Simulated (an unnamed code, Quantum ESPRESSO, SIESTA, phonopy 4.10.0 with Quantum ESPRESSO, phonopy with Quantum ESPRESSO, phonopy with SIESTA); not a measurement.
# CaBe (Pm-3m): bases and programs for finite displacements

Wanted: supercells of CaBe (Pm-3m) of one size, with several sources of forces.

Calculated with Quantum ESPRESSO 7.5; DFT PBEsol, plane waves, GBRV ultrasoft pseudopotentials (first level).

The structure was built from a prototype and need not be the compound's stable phase.

### 1. Set-up

Symmetry: Pm-3m, No. 221, cubic system. The conventional cell has a = 3.622 Å, b = 3.622 Å, c = 3.622 Å, α = 90.00°, β = 90.00°, γ = 90.00°. Nearest to Be lie 8 Ca at 3.14 Å. Ca has 8 Be at 3.14 Å nearest. Farther neighbours are not listed.

Coordinates:

```cif
data_structure
_symmetry_space_group_name_H-M 'P 1'
_symmetry_Int_Tables_number 1
_cell_length_a 3.6216
_cell_length_b 3.6216
_cell_length_c 3.6216
_cell_angle_alpha 90.000
_cell_angle_beta 90.000
_cell_angle_gamma 90.000
_cell_volume 47.50
loop_
_atom_site_label
_atom_site_type_symbol
_atom_site_fract_x
_atom_site_fract_y
_atom_site_fract_z
_atom_site_occupancy
Be1 Be 0.00000 0.00000 0.00000 1
Ca2 Ca 0.50000 0.50000 0.50000 1
```

### 2. A probe with smearing

A cheap run with smearing and empty bands tells whether the crystal has a gap, which sets the smearing width and the k meshes later on.

This step: DFT PBEsol, scalar-relativistic, plane waves, PAW; PAW set soft_1 (unnamed code).

File input.yaml:

```yaml
crystal:
  lattice:
    - [3.62157822, 0.0, 0.0]
    - [0.0, 3.62157822, 0.0]
    - [0.0, 0.0, 3.62157822]
  atoms:
    - { symbol: Be, position: [0.0, 0.0, 0.0] }
    - { symbol: Ca, position: [0.5, 0.5, 0.5] }
kpoints:
  mp_grid: { grid: [6, 6, 6] }
hamiltonian:
  xc: pbesol
  pseudopotentials: { kind: paw, paw: { folder: soft_1 }, xc_functional: pbe }
scf:
  occupations: { method: gaussian, width: 0.1 }
output:
  forces: true
  stress: true
  eigenvalues: true
```

On the command line:

```bash
$ dft run input.yaml --threads 4 --pin off --max-ram 9216MiB --backend cpu --events-out ev --progress --plain --runs-dir out
```

Numbers of over 12 decimals in the logs are rounded to 6 here.

Log:

```text
Engine: dft, aarch64-unknown-linux-gnu
Pseudopotentials: kind: paw
Pseudopotential: Be, paw, valence charge 2, recommended cutoff 420 eV (normal), soft_1/Be.paw
Pseudopotential: Ca, paw, valence charge 10, recommended cutoff 420 eV (normal), soft_1/Ca.paw
Functional definition: PBEsol
  exchange = pbesol_x
  correlation = pbesol_c
Crystal: 2 atoms, lattice volume = 47.500 Å³
Basis set: ecut = 420 eV, 925 PW (Γ), exchange–correlation on 50×50×50 points (8 copies of the dense FFT grid, shifted against one another)
Bands: 10, of which v1, the nominal top of the filled ones, is band 6 counted from 1 (5 counted from 0)
Symmetry: 48 space group operations
Space group: Pm-3m (ITA 221), of the structure as read, at distance tolerance 3.6e-5 Å
k-points: 20 of 216
Non-local potential: Be, projectors of the file, l = 0: 2, l = 1: 2, l = 2: 1
Non-local potential: Ca, projectors of the file, l = 0: 3, l = 1: 2, l = 2: 2
[...]
E_smearing   = -0.017664  (= −TS)
  E_closure    = 0.000000  (closes the sum)
  Σ components = -1883.161667   (vs F -1883.161667, Δ=0.00e0)
--- Forces (eV/Å), atoms counted from 1 ---
  atom   1  Be    -0.00000000     0.00000000     0.00000000
  atom   2  Ca     0.00000000     0.00000000     0.00000000
  max |Σ_I F_I| component: 3.25e-29 eV/Å
--- Stress (GPa, compression-positive) ---
       -3.764178      -0.000000       0.000000
       -0.000000      -3.764178       0.000000
        0.000000       0.000000      -3.764178
  P = ⅓ Tr σ = -3.7642 GPa (-37.642 kbar)
--- Band table (eV; the first three rows and the last of 20) ---
  k-point 0: bands = ["-35.4199", "-16.4436", "-16.4436", "-16.4436", "-0.2200", "6.7972", "6.7972", "8.8411", "8.8411", "8.8411"]
  k-point 1: bands = ["-35.4165", "-16.4889", "-16.4394", "-16.4394", "0.1047", "5.9956", "6.9570", "8.3652", "8.3652", "9.1008"]
  k-point 2: bands = ["-35.4097", "-16.5783", "-16.4312", "-16.4312", "1.0245", "4.2547", "7.3274", "7.7915", "7.7915", "10.1218"]
  k-point 19: bands = ["-35.3802", "-16.5726", "-16.5726", "-16.5726", "4.5267", "4.5267", "4.5267", "6.0851", "9.9677", "9.9677"]
[key lines of the parts left out:]
SCF converged after 6 iterations
Free energy (F): -1883.161667 eV
Fermi energy:    5.135581 eV
```

Run time: 0.37 s. Hardware: 4 threads of Arm Neoverse V1, shared host; peak memory 0.26 GiB; 0.98 s of CPU time.

Worked out from the results:

- pressure: -3.764 GPa
- volume per atom: 23.75 Å³
- gap on the k-mesh: 0 eV

No gap opens on this mesh, so smearing is kept; the start stands at -3.8 GPa.

### 3. Relaxing the cell, Quantum ESPRESSO PBEsol

A level has its own equilibrium cell, which is sought here; levels that aren't relaxed below take the first one's cell. Plane waves with GBRV ultrasoft potentials: the basis doesn't move with the atoms and converges with the cutoff.

This step: DFT PBEsol, plane waves, GBRV ultrasoft pseudopotentials (Quantum ESPRESSO 7.5).

File relax.py:

```python
import os
import numpy as np
from ase.io import read, write
from ase.calculators.espresso import Espresso, EspressoProfile
from ase.constraints import FixSymmetry
from ase.optimize import BFGS
from ase.filters import FrechetCellFilter

def calculator(label):
    return Espresso(profile=EspressoProfile(command='mpirun -n 4 pw.x -nk 4', pseudo_dir=os.path.abspath('pseudo')), directory=label,
                    pseudopotentials={'Be': 'Be.upf', 'Ca': 'Ca.upf'}, kpts=(12, 12, 12),
                    input_data=dict(ecutwfc=61.0, ecutrho=366.0, occupations='smearing', smearing='fd', degauss=0.00735, conv_thr=1e-10,
                                    mixing_beta=0.7, electron_maxstep=200, tprnfor=True, tstress=True))

atoms = read('POSCAR')
atoms.set_constraint(FixSymmetry(atoms, symprec=1e-3))
atoms.calc = calculator('relax')
opt = BFGS(FrechetCellFilter(atoms), trajectory='relax.traj')
if not opt.run(fmax=0.002, steps=80):
    raise RuntimeError('relaxation not converged')
print('cell', atoms.cell.cellpar().round(4), 'volume per atom', round(atoms.get_volume() / len(atoms), 4))
```

File POSCAR:

```
Be Ca
 1.0000000000000000
     3.6215782200000000    0.0000000000000000    0.0000000000000000
     0.0000000000000000    3.6215782200000000    0.0000000000000000
     0.0000000000000000    0.0000000000000000    3.6215782200000000
 Be  Ca 
   1   1
Direct
  0.0000000000000000  0.0000000000000000  0.0000000000000000
  0.5000000000000000  0.5000000000000000  0.5000000000000000
```

On the command line:

```bash
$ python relax.py
```

Log:

```text
[clock times left out]
Step          Energy          fmax
BFGS:    0    -1399.752581        0.551196
BFGS:    1    -1399.764988        0.499792
BFGS:    2    -1399.817881        0.055101
BFGS:    3    -1399.818471        0.004431
BFGS:    4    -1399.818474        0.000000
cell [ 3.4841  3.4841  3.4841 90.     90.     90.    ] volume per atom 21.1468
```

The steps of the relaxation:

```tsv
step	energy less that of the first step (eV)	volume (Å³)
1	0.0000	47.50
2	-0.0124	46.94
3	-0.0653	41.85
4	-0.0659	42.33
5	-0.0659	42.29
```

```tsv
conventional cell, symmetrised	before	after	change
a (Å)	3.622	3.484	-3.8 %
b (Å)	3.622	3.484	-3.8 %
c (Å)	3.622	3.484	-3.8 %
volume (Å³/atom)	23.75	21.15	-11.0 %
```

The relaxed structure:

```cif
data_structure
_symmetry_space_group_name_H-M 'P 1'
_symmetry_Int_Tables_number 1
_cell_length_a 3.4841
_cell_length_b 3.4841
_cell_length_c 3.4841
_cell_angle_alpha 90.000
_cell_angle_beta 90.000
_cell_angle_gamma 90.000
_cell_volume 42.29
loop_
_atom_site_label
_atom_site_type_symbol
_atom_site_fract_x
_atom_site_fract_y
_atom_site_fract_z
_atom_site_occupancy
Be1 Be 0.00000 0.00000 0.00000 1
Ca2 Ca 0.50000 0.50000 0.50000 1
```

Numbers from this step:

```yaml
volume_per_atom: 21.15 Å³
```

The cutoff is raised for this step, since the stress converges more slowly than the forces and a low one would shrink the cell.

### 4. Forces on displaced supercells, Quantum ESPRESSO PBEsol (own cell)

Moving one atom of a 2×2×2 supercell by 0.03 Å and reading all forces gives a row of force constants; symmetry keeps the number of cells small.

File forces.py:

```python
import os
import numpy as np
from ase.io import read, write
from ase.calculators.espresso import Espresso, EspressoProfile
from glob import glob

def calculator(label):
    return Espresso(profile=EspressoProfile(command='mpirun -n 4 pw.x -nk 4', pseudo_dir=os.path.abspath('pseudo')), directory=label,
                    pseudopotentials={'Be': 'Be.upf', 'Ca': 'Ca.upf'}, kpts=(5, 5, 5),
                    input_data=dict(ecutwfc=45.0, ecutrho=270.0, occupations='smearing', smearing='fd', degauss=0.00735, conv_thr=1e-10,
                                    mixing_beta=0.7, electron_maxstep=200, tprnfor=True, tstress=False))

forces = []
for name in sorted(glob('POSCAR-*')):
    atoms = read(name, format='vasp')
    atoms.calc = calculator(name.replace('POSCAR', 'disp'))
    forces.append(atoms.get_forces())
    print(name, 'energy', round(atoms.get_potential_energy(), 6), 'eV  largest force', round(float(abs(forces[-1]).max()), 5), 'eV/A', flush=True)
np.save('forces.npy', np.array(forces))
```

File POSCAR:

```
Be Ca
 1.0000000000000000
     3.4841054000000007    0.0000000000000000    0.0000000000000000
     0.0000000000000000    3.4841054000000007    0.0000000000000000
     0.0000000000000000    0.0000000000000000    3.4841054000000007
 Be  Ca 
   1   1
Direct
  0.0000000000000000  0.0000000000000000  0.0000000000000000
  0.5000000000000000  0.5000000000000000  0.5000000000000000
```

File displace.py:

```python
import phonopy
from phonopy.interface.calculator import read_crystal_structure, write_supercells_with_displacements

cell, info = read_crystal_structure('POSCAR', interface_mode='vasp')
ph = phonopy.Phonopy(cell, supercell_matrix=[2, 2, 2], primitive_matrix='P')
ph.generate_displacements(distance=0.03)
write_supercells_with_displacements('vasp', ph.supercell, ph.supercells_with_displacements)
ph.save('phonopy_disp.yaml')
print(len(ph.supercells_with_displacements), 'displaced supercells of', len(ph.supercell), 'atoms')
```

On the command line:

```bash
$ python displace.py
$ python forces.py
```

Log:

```text
POSCAR-001 energy -11198.519913 eV  largest force 0.06465 eV/A
POSCAR-002 energy -11198.518879 eV  largest force 0.13382 eV/A
```

The largest force components lie between 0.065 and 0.13 eV/Å. The forces are taken at 45 Ry, well under the cutoff of the relaxation, so they carry a larger basis error.

### 5. From forces to phonons, Quantum ESPRESSO PBEsol (own cell)

Forces over shifts give the constants, symmetry fills in the rest, and the drift of the forces is removed so that the acoustic modes vanish at Γ. Only wavevectors that fit the supercell are exact.

File phonons.py:

```python
import numpy as np
import phonopy

ph = phonopy.load('phonopy_disp.yaml', produce_fc=False, is_nac=False)
f = np.load('forces.npy')
ph.forces = f - f.mean(axis=1, keepdims=True)
ph.produce_force_constants()
ph.symmetrize_force_constants()
ph.run_mesh([2, 2, 2], is_gamma_center=True)
for q, w, x in zip(ph.mesh.qpoints, ph.mesh.weights, ph.mesh.frequencies):
    print('q', np.round(q, 4), 'weight', w, 'THz', np.round(x, 3))
ph.run_mesh([15, 15, 15], is_gamma_center=True)
ph.run_thermal_properties(temperatures=[100, 300], cutoff_frequency=0.05)
for t, F, S, C in zip(*ph.thermal_properties.thermal_properties):
    print(f'T {t:.0f} K  F {F:.3f} kJ/mol  S {S:.3f} J/K/mol  Cv {C:.3f} J/K/mol')
```

On the command line:

```bash
$ python phonons.py
```

Log:

```text
q [0. 0. 0.] weight 1 THz [-0.     0.     0.    10.267 10.267 10.267]
q [-0.5  0.   0. ] weight 3 THz [4.336 4.336 4.672 5.767 9.904 9.904]
q [-0.5 -0.5  0. ] weight 3 THz [-1.456 -1.456  3.774  7.344  7.344 10.572]
q [-0.5 -0.5 -0.5] weight 1 THz [4.312 4.312 4.312 6.524 6.524 6.524]
T 100 K  F 6.517 kJ/mol  S 17.875 J/K/mol  Cv 26.733 J/K/mol
T 300 K  F -1.624 kJ/mol  S 59.369 J/K/mol  Cv 45.333 J/K/mol
```

Worked out from the results:

```yaml
share_of_modes_beyond_3i_cm_minus1_on_the_dense_interpolated_mesh: 0.0049
lowest_frequency_on_the_path: -48.55 cm⁻¹
highest_optical_zone_centre_mode_no_lo_to_term: 342.5 cm⁻¹
lowest_optical_zone_centre_mode: 342.5 cm⁻¹
lowest_mode_on_the_q_mesh_acoustic_ones_at_the_zone_centre_apart: -48.55 cm⁻¹
```

No LO-TO term; unit eigenvectors of the mass-weighted matrix. The modes at Γ (shares of kinetic energy by element, %):

```tsv
mode	frequency (cm⁻¹)	symmetry	Be %	Ca %
1	0.0	T1u	18	82
2	0.0	T1u	18	82
3	0.0	T1u	18	82
4	342.5	T1u	82	18
5	342.5	T1u	82	18
6	342.5	T1u	82	18
```

Displacements in mode 4 (342.5 cm⁻¹), the largest set to 1:
```
Be1  0.00 -0.64  1.00
Ca2  0.00  0.14 -0.22
```

Frequencies (cm⁻¹) at each irreducible wavevector; negative means imaginary. Frequencies by wavevector:

```tsv
q (fractions)	star	mode 1	mode 2	mode 3	mode 4	mode 5	mode 6
0 0 0	1	0	0	0	342.5	342.5	342.5
-0.5 0 0	3	144.6	144.6	155.8	192.4	330.4	330.4
-0.5 -0.5 0	3	-48.55	-48.55	125.9	245	245	352.6
-0.5 -0.5 -0.5	1	143.8	143.8	143.8	217.6	217.6	217.6
```

Phonopy, no LO-TO term. Phonon branches along the path, in cm⁻¹:

```tsv
point	branch 1	branch 2	branch 3	branch 4	branch 5	branch 6
Γ	0	0	0	342	342	342
halfway	95	100	100	283	337	337
X	145	145	156	192	330	330
halfway	67	136	163	217	274	342
M	-49	-49	126	245	245	353
halfway	71	120	167	252	294	339
Γ	0	0	0	342	342	342
halfway	126	126	172	256	282	282
R	144	144	144	218	218	218
halfway	65	172	176	217	261	282
X	145	145	156	192	330	330
jump to R	144	144	144	218	218	218
halfway	86	86	178	235	235	269
M	-49	-49	126	245	245	353
```

The phonon branches as a text plot (rows in cm⁻¹):

```
    344 |****      ******************                          **
    328 | *  ******           ***   **                 ***
    311 |  *      *          *       **               *       *
    294 |          *          *       **             **
    277 |   *               **         **           **       *
    261 |    *      **    **            **         **
    244 |             ****               **      ***        * ***
    227 |     *     **    ***              **** ****       ***
    211 |          *                        ******* ***   **
    194 |      ****                              ***   *** **
    177 |        * *        *           *           ****     *
    160 |       *          *           * *****  **** ** **    *
    144 |      ******        *        *  * ******      ****
    127 |     *  *  ********* *         *       *       *  *   **
    110 |    *    *          *       * *         *     *    *
     93 |   *                 **      *           *          *
     77 |  *       *     *  *  *    **             *  *
     60 |  *               * ** *                   **
     43 | *         * *   *    **  **                         *
     27 |**          *          ** *
     10 |*               *       *
     -7 |               *         *
    -24 |
    -40 |             ***                                      **
         Γ      X      M          Γ            R        X|R     M
```

The phonon density of states has structure finer than the step of the table below, so its rows give means over 10 cm⁻¹, whole bins alone (the curve runs from -54.7 to 373 cm⁻¹). Peaks (cm⁻¹: height): Be 79.7: 0.0104, 225.0: 0.0184, 278.7: 0.0212, 305.6: 0.0255, 335.2: 0.0364; Ca 85.1: 0.0145, 130.8: 0.0273, 173.9: 0.0349, 225.0: 0.0189.

Phonopy on the run's constants, 17x17x17 mesh, Gaussian sigma 3.1 cm-1. The phonon density of states by wavenumber; means over each step; values in 1/cm⁻¹/cell:

```tsv
wavenumber (cm⁻¹)	Be	Ca
-40	5.3e-4	2.7e-4
-30	8.7e-4	4.5e-4
-20	4.5e-4	2.4e-4
-10	1.8e-6	4.5e-6
0	9.0e-6	4.2e-5
10	5.9e-5	3.9e-5
20	0.00101	8.3e-4
30	0.00160	0.00132
40	0.00127	0.00179
50	0.00278	0.00319
60	0.00595	0.00648
70	0.00699	0.00951
80	0.00987	0.0139
90	0.00801	0.0122
100	0.00603	0.00969
110	0.00548	0.00967
120	0.00563	0.0123
130	0.00503	0.0238
140	0.00514	0.0254
150	0.00455	0.0189
160	0.00397	0.0172
170	0.00408	0.0244
180	0.00220	0.0206
190	0.00143	0.00549
200	0.00227	0.00326
210	0.00574	0.00700
220	0.0124	0.0136
230	0.0154	0.0161
240	0.0109	0.0107
250	0.0119	0.00780
260	0.0114	0.00561
270	0.00776	0.00271
280	0.0176	0.00359
290	0.00797	0.00211
300	0.0160	0.00195
310	0.0162	0.00201
320	0.0203	0.00176
330	0.0317	0.00218
340	0.0245	0.00172
350	0.00475	8.4e-5
360	1.6e-4	0
```

The thermal lines of the log leave the imaginary modes out and are not taken as results.

The lowest mode on the 2×2×2 mesh, acoustic ones at Γ apart, is imaginary, 49i cm⁻¹.

### 6. Relaxing the cell, SIESTA PBEsol TZP

A level has its own equilibrium cell, which is sought here; levels that aren't relaxed below take the first one's cell. Strictly confined atomic orbitals (TZP) keep the basis small; forces then carry an error of the basis and a ripple from the real-space grid.

This step: DFT PBEsol, numerical atomic orbitals (TZP), PseudoDojo norm-conserving pseudopotentials converted to PSML (SIESTA 5.4.2).

File relax.py:

```python
import os
import numpy as np
from ase.io import read, write
from ase.units import Rydberg
from ase.calculators.siesta import Siesta
from ase.calculators.siesta.parameters import Species
from ase.constraints import FixSymmetry
from ase.optimize import BFGS
from ase.filters import FrechetCellFilter

def calculator(label):
    return Siesta(label='siesta', directory=label, command='mpirun -n 4 siesta < PREFIX.fdf > PREFIX.out', xc='PBEsol', basis_set='TZP',
                  energy_shift=0.005 * Rydberg, mesh_cutoff=800 * Rydberg, spin='non-polarized', pseudo_path=os.path.abspath('pseudo'), symlink_pseudos=True,
                  species=[Species(symbol=e, basis_set='TZP', pseudopotential=e + '.psml') for e in ['Be', 'Ca']],
                  fdf_arguments={'kgrid.MonkhorstPack': ['12 0 0 0.0', '0 12 0 0.0', '0 0 12 0.0'], 'SCF.DM.Tolerance': 1e-6, 'MaxSCFIterations': 200, 'SCF.MustConverge': True,
                                 'ElectronicTemperature': '0.1 eV', 'SCF.Mixer.Weight': 0.2, 'SCF.Mixer.History': 8, 'Diag.ParallelOverK': True, 'PAO.Polarization.NonPerturbative': True,
                                 'Grid.CellSampling': ['0.5 0.5 0.0', '0.5 0.0 0.5', '0.0 0.5 0.5']})

atoms = read('POSCAR')
atoms.set_constraint(FixSymmetry(atoms, symprec=1e-3))
atoms.calc = calculator('relax')
opt = BFGS(FrechetCellFilter(atoms), trajectory='relax.traj')
if not opt.run(fmax=0.002, steps=80):
    raise RuntimeError('relaxation not converged')
print('cell', atoms.cell.cellpar().round(4), 'volume per atom', round(atoms.get_volume() / len(atoms), 4))
```

POSCAR is that of step 4.

On the command line:

```bash
$ python relax.py
```

Log:

```text
[clock times left out]
Step          Energy          fmax
BFGS:    0    -1425.923055        1.125269
BFGS:    1    -1425.973298        0.956550
BFGS:    2    -1426.100382        0.011242
BFGS:    3    -1426.100401        0.000986
cell [ 3.674  3.674  3.674 90.    90.    90.   ] volume per atom 24.7969
```

Relaxation path:

```tsv
step	energy less that of the first step (eV)	volume (Å³)
1	0.0000	42.29
2	-0.0502	43.33
3	-0.1773	49.67
4	-0.1773	49.59
```

```tsv
conventional cell, symmetrised	before	after	change
a (Å)	3.484	3.674	+5.5 %
b (Å)	3.484	3.674	+5.5 %
c (Å)	3.484	3.674	+5.5 %
volume (Å³/atom)	21.15	24.80	+17.3 %
```

The relaxed structure:

```cif
data_structure
_symmetry_space_group_name_H-M 'P 1'
_symmetry_Int_Tables_number 1
_cell_length_a 3.6740
_cell_length_b 3.6740
_cell_length_c 3.6740
_cell_angle_alpha 90.000
_cell_angle_beta 90.000
_cell_angle_gamma 90.000
_cell_volume 49.59
loop_
_atom_site_label
_atom_site_type_symbol
_atom_site_fract_x
_atom_site_fract_y
_atom_site_fract_z
_atom_site_occupancy
Be1 Be 0.00000 0.00000 0.00000 1
Ca2 Ca 0.50000 0.50000 0.50000 1
```

Worked out from the results:

- volume per atom: 24.80 Å³

Its volume is 17.3 % above that of the first level, more than one functional should allow: the basis or the potentials of one of the two are at fault.

(Continued in part 2 of 3.)

[Host names and launcher messages were left out of these logs when they were recorded.]

[Logs are printed without paths, hosts, clocks, repeated set-up lines and the standing remarks that a program may print on its own settings, such as how far it seeks lower states.]

[Hosts, paths, dates, database ids (printed as entryN), source tags and the programs' standing remarks are cut or masked in the printed files.]
